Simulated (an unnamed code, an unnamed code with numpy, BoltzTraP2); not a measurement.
# Strain and the band edges of CaCeS3 (invented, perovskite type)

Aim: how do the band edges of CaCeS3 (invented, perovskite type) move and split under small strains? The cell was relaxed beforehand at this level; its volume lies 12.1 % under that of the starting entry.

Method: DFT PBEsol, scalar-relativistic, plane waves, PAW, in the unnamed code.

Most raw output is cut from this account.

**1. Starting point**

The structure is cubic, space group Pm-3m (No. 221). Conventional cell: a = 5.191 Å, b = 5.191 Å, c = 5.191 Å, α = 90.00°, β = 90.00°, γ = 90.00°. Ca has 12 S at 3.67 Å nearest. Nearest to Ce lie 6 S at 2.60 Å. Nearest to S lie 2 Ce at 2.60 Å and 4 Ca at 3.67 Å. Farther neighbours and most contacts between anions are not listed.

**2. Tight relaxation**

The runs that follow take small differences, which need a base closer to rest than an ordinary relaxation gives.

Input file input.yaml:

```yaml
crystal:
  lattice:
    - [5.191112022, 0.0, 0.0]
    - [0.0, 5.191112022, 0.0]
    - [0.0, 0.0, 5.191112022]
  atoms:
    - { symbol: Ca, position: [0.0, 0.0, 0.0] }
    - { symbol: Ce, position: [0.5, 0.5, 0.5] }
    - { symbol: S, position: [0.5, 0.5, 0.0] }
    - { symbol: S, position: [0.5, 0.0, 0.5] }
    - { symbol: S, position: [0.0, 0.5, 0.5] }
kpoints:
  mp_grid: { grid: [6, 6, 6] }
hamiltonian:
  xc: pbesol
scf:
  occupations: { method: fixed }
output:
  forces: true
  stress: true
  eigenvalues: true
relax:
  adjacent_minimum: "off"
  f_tol: 0.001
  max_steps: 60
  cell: { stress_tol: 0.01 }
```

The run is started by

```sh
dft run input.yaml --threads 4 --pin off --max-ram 9216MiB --backend cpu --events-out ev --progress --plain --runs-dir out
```

Elapsed: 2.9 s, on 4 threads of Arm Neoverse V2, shared host; peak memory 0.46 GiB.

Little changed from the start: no atom moved by 0.005 Å and no cell edge by 0.1 %.

Numbers from this step:

- free energy: -10940.5694 eV
- pressure: -0.006426 GPa
- energy per atom: -2188.1139 eV
- volume per atom: 27.98 Å³
- VBM k: -0.5, -0.5, -0.5
- CBM k: -0.5, -0.5, -0.5
- gap on the ground-state mesh: 0.9626 eV
- direct gap on the ground-state mesh: 0.9626 eV

**3. Effective masses**

The curvature is taken from levels at small steps around each extremum, in 13 directions and at two step lengths.

input.yaml, the sections that differ from step 2:

```yaml
scf:
  occupations: { method: gaussian, width: 0.01 }
  n_extra_bands: 11
output:
  eigenvalues: true
  eigenstates:
    kpoints:
      - [-0.5, -0.5, -0.5]
      - [-0.493390471, -0.5, -0.5]
      - [-0.5, -0.493390471, -0.5]
      - [-0.5, -0.5, -0.493390471]
      - [-0.495326357, -0.495326357, -0.5]
      - [-0.495326357, -0.504673643, -0.5]
      - [-0.495326357, -0.5, -0.495326357]
      - [-0.495326357, -0.5, -0.504673643]
      [... 98 more points cut here ...]
checkpoint:
  read: start.run
  write: ck
  compress: false
  write_wavefunctions: false
  write_every: 100000
# crystal, kpoints, hamiltonian: as in step 2
# relax: removed
```

The job ended after 4.9 s (4 threads; peak memory 0.52 GiB; 18 s of CPU time).

Numbers from this step:

| Quantity | Value |
| --- | --- |
| free energy | -10940.5695 eV |
| gap | 0.9626 eV |
| least direct gap at the extrema | 0.9626 eV |

Principal masses from central differences at 0.008 and 0.03 1/Å; none where several bands meet, where no mass tensor could be fitted or where the gap at the point is too small for a parabola. Band extrema:

```
      band  point    k1    k2    k3  valleys in the zone  degeneracy  E - E_VBM (eV)  direct gap there (eV)  m1 (m_e)  m2 (m_e)  m3 (m_e)  DOS mass of one valley (m_e)  conductivity mass (m_e)  non-parabolicity (1/eV)
conduction      R  -0.5  -0.5  -0.5                    1           1          0.9626                 0.9626      1.88      1.88      1.88                          1.88                     1.88                        -
   valence      R  -0.5  -0.5  -0.5                    1           3               0                 0.9626         -         -         -                             -                        -                        -
```

The refined gap is 0.963 eV, within a few meV of the value on the ground-state mesh. The valence top is threefold here, which spin–orbit coupling would split.

**4. Strained cell: uniform, +0.5 %**

Uniform scaling of the cell gives the volume potentials and the stiffness against it.

The cell differs from the one that the last finished run ended in (a 5.191 → 5.217 Å, b 5.191 → 5.217 Å, c 5.191 → 5.217 Å).

Input file input.yaml:

```yaml
crystal:
  lattice:
    - [5.2170675821, 0.0, 0.0]
    - [0.0, 5.2170675821, 0.0]
    - [0.0, 0.0, 5.2170675821]
  atoms:
    - { symbol: Ca, position: [0.0, 0.0, 0.0] }
    - { symbol: Ce, position: [0.5, 0.5, 0.5] }
    - { symbol: S, position: [0.5, 0.5, 0.0] }
    - { symbol: S, position: [0.5, 0.0, 0.5] }
    - { symbol: S, position: [0.0, 0.5, 0.5] }
kpoints:
  mp_grid: { grid: [4, 4, 4] }
hamiltonian:
  xc: pbesol
scf:
  occupations: { method: gaussian, width: 0.01 }
  n_extra_bands: 9
output:
  forces: true
  stress: true
  eigenvalues: true
  eigenstates: { kpoints: [[0.5, 0.5, 0.5], [0.5, 0.5, 0.5]] }
  write_potential: true
  volumetric_format: npy
```

Wall time 1.2 s (4 threads); peak memory 0.43 GiB; 3.9 s of CPU time.

A gap read on the k-mesh alone can miss the band edges.

From the run's Fermi level; bands 1 to 20 are filled. Levels at the listed points:

```csv
k1,k2,k3,band 18 (eV),band 19 (eV),band 20 (eV),band 21 (eV),band 22 (eV),band 23 (eV)
0.5,0.5,0.5,-0.4689,-0.4689,-0.4689,0.4688,0.6087,0.6087
0.5,0.5,0.5,-0.4689,-0.4689,-0.4689,0.4688,0.6087,0.6087
```

The pressure is -0.90 GPa.

**5. Strained cell: uniform, -0.5 %**

The opposite sign, so that central differences cancel the even orders.

The cell differs from the one that the last finished run ended in (a 5.217 → 5.165 Å, b 5.217 → 5.165 Å, c 5.217 → 5.165 Å).

input.yaml, as its differences from that of step 4:

```diff
@@ -2,5 +2,5 @@
   lattice:
-    - [5.2170675821, 0.0, 0.0]
-    - [0.0, 5.2170675821, 0.0]
-    - [0.0, 0.0, 5.2170675821]
+    - [5.1651564619, 0.0, 0.0]
+    - [0.0, 5.1651564619, 0.0]
+    - [0.0, 0.0, 5.1651564619]
   atoms:
```

Run time: 1 s. Hardware: 4 threads; peak memory 0.43 GiB; 3.4 s of CPU time.

From the run's Fermi level; bands 1 to 20 are filled. Levels at the listed points:

```csv
k1,k2,k3,band 18 (eV),band 19 (eV),band 20 (eV),band 21 (eV),band 22 (eV),band 23 (eV)
0.5,0.5,0.5,-0.4986,-0.4986,-0.4986,0.4985,0.6542,0.6542
0.5,0.5,0.5,-0.4986,-0.4986,-0.4986,0.4985,0.6542,0.6542
```

The pressure is 0.90 GPa.

The run ends at a pressure of 0.90 GPa.

**6. Strained cell: along z, +0.5 %**

A stretch along z lowers the symmetry: it can split degenerate edges and shift valleys on the z axis against those on x and y.

The cell differs from the one that the last finished run ended in (a 5.165 → 5.191 Å, b 5.165 → 5.191 Å, c 5.165 → 5.217 Å).

input.yaml, as its differences from that of step 5:

```diff
@@ -2,5 +2,5 @@
   lattice:
-    - [5.1651564619, 0.0, 0.0]
-    - [0.0, 5.1651564619, 0.0]
-    - [0.0, 0.0, 5.1651564619]
+    - [5.191112022, 0.0, 0.0]
+    - [0.0, 5.191112022, 0.0]
+    - [0.0, 0.0, 5.2170675821]
   atoms:
```

Wall time 1.6 s (4 threads); peak memory 0.46 GiB.

From the run's Fermi level; bands 1 to 20 are filled. Levels at the listed points:

```
 k1   k2   k3  band 18 (eV)  band 19 (eV)  band 20 (eV)  band 21 (eV)  band 22 (eV)  band 23 (eV)
0.5  0.5  0.5       -0.4878       -0.4878       -0.4746        0.4746        0.6192        0.6192
0.5  0.5  0.5       -0.4878       -0.4878       -0.4746        0.4746        0.6192        0.6192
```

At this level the gap is 0.95 eV on the k-mesh of the self-consistent run, which can miss the band edges.

**7. Strained cell: along z, -0.5 %**

The same strain reversed: the difference of the two runs gives the linear term.

The cell differs from the one that the last finished run ended in (c 5.217 → 5.165 Å).

input.yaml, as its differences from that of step 6:

```diff
@@ -4,3 +4,3 @@
     - [0.0, 5.191112022, 0.0]
-    - [0.0, 0.0, 5.2170675821]
+    - [0.0, 0.0, 5.1651564619]
   atoms:
```

It took 1.5 s on 4 threads; peak memory 0.46 GiB.

From the run's Fermi level; bands 1 to 20 are filled. Levels at the listed points:

```csv
k1,k2,k3,band 18 (eV),band 19 (eV),band 20 (eV),band 21 (eV),band 22 (eV),band 23 (eV)
0.5,0.5,0.5,-0.4996,-0.4869,-0.4869,0.4868,0.6364,0.6367
0.5,0.5,0.5,-0.4996,-0.4869,-0.4869,0.4868,0.6364,0.6367
```

The run ends at a pressure of 0.28 GPa.

**8. Strained cell: shear along [111], +0.5 %**

A shear along [111] gives the trigonal potential and C44.

The cell differs from the one that the last finished run ended in (c 5.165 → 5.191 Å, α 90.0 → 89.4°, β 90.0 → 89.4°, γ 90.0 → 89.4°).

input.yaml, as its differences from that of step 7:

```diff
@@ -2,5 +2,5 @@
   lattice:
-    - [5.191112022, 0.0, 0.0]
-    - [0.0, 5.191112022, 0.0]
-    - [0.0, 0.0, 5.1651564619]
+    - [5.191112022, 0.0259555601, 0.0259555601]
+    - [0.0259555601, 5.191112022, 0.0259555601]
+    - [0.0259555601, 0.0259555601, 5.191112022]
   atoms:
```

Run time: 1.2 s. Hardware: 4 threads; peak memory 0.45 GiB; 4 s of CPU time.

From the run's Fermi level; bands 1 to 20 are filled. Levels at the listed points:

| k1 | k2 | k3 | band 18 (eV) | band 19 (eV) | band 20 (eV) | band 21 (eV) | band 22 (eV) | band 23 (eV) |
| --- | --- | --- | --- | --- | --- | --- | --- | --- |
| 0.5 | 0.5 | 0.5 | -0.4957 | -0.4805 | -0.4805 | 0.4804 | 0.6277 | 0.6277 |
| 0.5 | 0.5 | 0.5 | -0.4957 | -0.4805 | -0.4805 | 0.4804 | 0.6277 | 0.6277 |

The run ends at a pressure of -0.03 GPa.

**9. Strained cell: shear along [111], -0.5 %**

The cell differs from the one that the last finished run ended in (α 89.4 → 90.6°, β 89.4 → 90.6°, γ 89.4 → 90.6°).

input.yaml, as its differences from that of step 8:

```diff
@@ -2,5 +2,5 @@
   lattice:
-    - [5.191112022, 0.0259555601, 0.0259555601]
-    - [0.0259555601, 5.191112022, 0.0259555601]
-    - [0.0259555601, 0.0259555601, 5.191112022]
+    - [5.191112022, -0.0259555601, -0.0259555601]
+    - [-0.0259555601, 5.191112022, -0.0259555601]
+    - [-0.0259555601, -0.0259555601, 5.191112022]
   atoms:
```

Elapsed: 1.2 s, on 4 threads; peak memory 0.46 GiB.

From the run's Fermi level; bands 1 to 20 are filled. Levels at the listed points:

```
 k1   k2   k3  band 18 (eV)  band 19 (eV)  band 20 (eV)  band 21 (eV)  band 22 (eV)  band 23 (eV)
0.5  0.5  0.5       -0.4928       -0.4928        -0.478         0.478        0.6255        0.6265
0.5  0.5  0.5       -0.4928       -0.4928        -0.478         0.478        0.6255        0.6265
```

The run ends at a pressure of -0.03 GPa.

**10. Deformation potentials**

Levels of different cells share no zero. Differences between bands need none; single edges are taken against the potential at the nuclei and a deep semicore band.

This step: DFT PBEsol, scalar-relativistic, plane waves, PAW (unnamed code with numpy post-processing).

Numbers from this step:

* bulk modulus: 60.1 GPa
* conduction volume potential: 1.066 eV, from the deepest semicore band
* valence volume potential: 3.047 eV, from the deepest semicore band
* C11: 128.6 GPa
* C12: 25.9 GPa
* C44: 7.7 GPa
* effective acoustic potentials: 1.07 eV, electrons, as the scattering model takes them: the volume part, with a shear part where a uniaxial potential or b and d were obtained; below cubic symmetry the r.m.s. over the strain directions that were run, each counted once
* volume deformation potential of the gap: -1.981 eV, dE_gap/dlnV
* pressure coefficient of the gap: 33 meV/GPa

Central differences at +-0.005; hydro per unit volume strain; trig: xy = yz = xz; mean over a degenerate set; potential at the nuclei: smooth potential under a Gaussian of 0.2 Å, mean over atoms; neither reference gives absolute potentials. Deformation, by row:

| strain | band | point | kx (Å⁻¹) | ky (Å⁻¹) | kz (Å⁻¹) | dE/d(strain), from the electrostatic potential at the nuclei (eV) | the same from the deepest semicore band (eV) | lowest branch less the mean (eV) | highest branch less the mean (eV) |
| --- | --- | --- | --- | --- | --- | --- | --- | --- | --- |
| hydro | conduction | R | -0.605 | -0.605 | -0.605 | -1 | 1.066 | - | - |
| hydro | valence | R | -0.605 | -0.605 | -0.605 | 0.981 | 3.047 | 0 | 0 |
| zz | conduction | R | -0.605 | -0.605 | -0.605 | -0.997 | 1.079 | - | - |
| zz | valence | R | -0.605 | -0.605 | -0.605 | 0.986 | 3.062 | -0.862 | 1.725 |
| trig | conduction | R | -0.605 | -0.605 | -0.605 | 0.003 | -0.001 | - | - |
| trig | valence | R | -0.605 | -0.605 | -0.605 | 0.001 | -0.004 | -2.002 | 1.001 |

One per cent more volume, by uniform scaling, moves the gap of 0.96 eV by -20 meV.

**11. Results**

```json
{
 "bulk modulus": "60.1 GPa",
 "conduction volume potential": "1.066 eV, from the deepest semicore band",
 "valence volume potential": "3.047 eV, from the deepest semicore band",
 "C11": "128.6 GPa",
 "C12": "25.9 GPa",
 "C44": "7.7 GPa",
 "effective acoustic potentials": "1.07 eV, electrons, as the scattering model takes them: the volume part, with a shear part where a uniaxial potential or b and d were obtained; below cubic symmetry the r.m.s. over the strain directions that were run, each counted once",
 "volume deformation potential of the gap": "-1.981 eV, dE_gap/dlnV",
 "pressure coefficient of the gap": "33 meV/GPa"
}
```

**Reading.** The gap changes by -1.98 eV per unit of uniform volume strain, and by 33 meV per GPa of hydrostatic pressure. Uniform shrinking of the cell opens the gap. Differences between bands need no reference. Shifts of a single edge depend on the reference, and neither one used here is absolute. Spin–orbit coupling is left out, which can shift and split bands of the heavier elements. The run has no spin, although the cell holds d or f elements that can carry moments. The structure was built on a prototype and is not known to exist; its stability against other structures was not tested. A zone-centre mode is imaginary: this structure is unstable and would distort.

[Launcher and loader lines and one remark on files are left out of these logs.]

[Logs are printed without paths, hosts, clocks, repeated set-up lines and the standing remarks that a program may print on its own settings, such as how far it seeks lower states.]

[Hosts, paths, dates, database ids (printed as entryN), source tags and the programs' standing remarks are cut or masked in the printed files.]
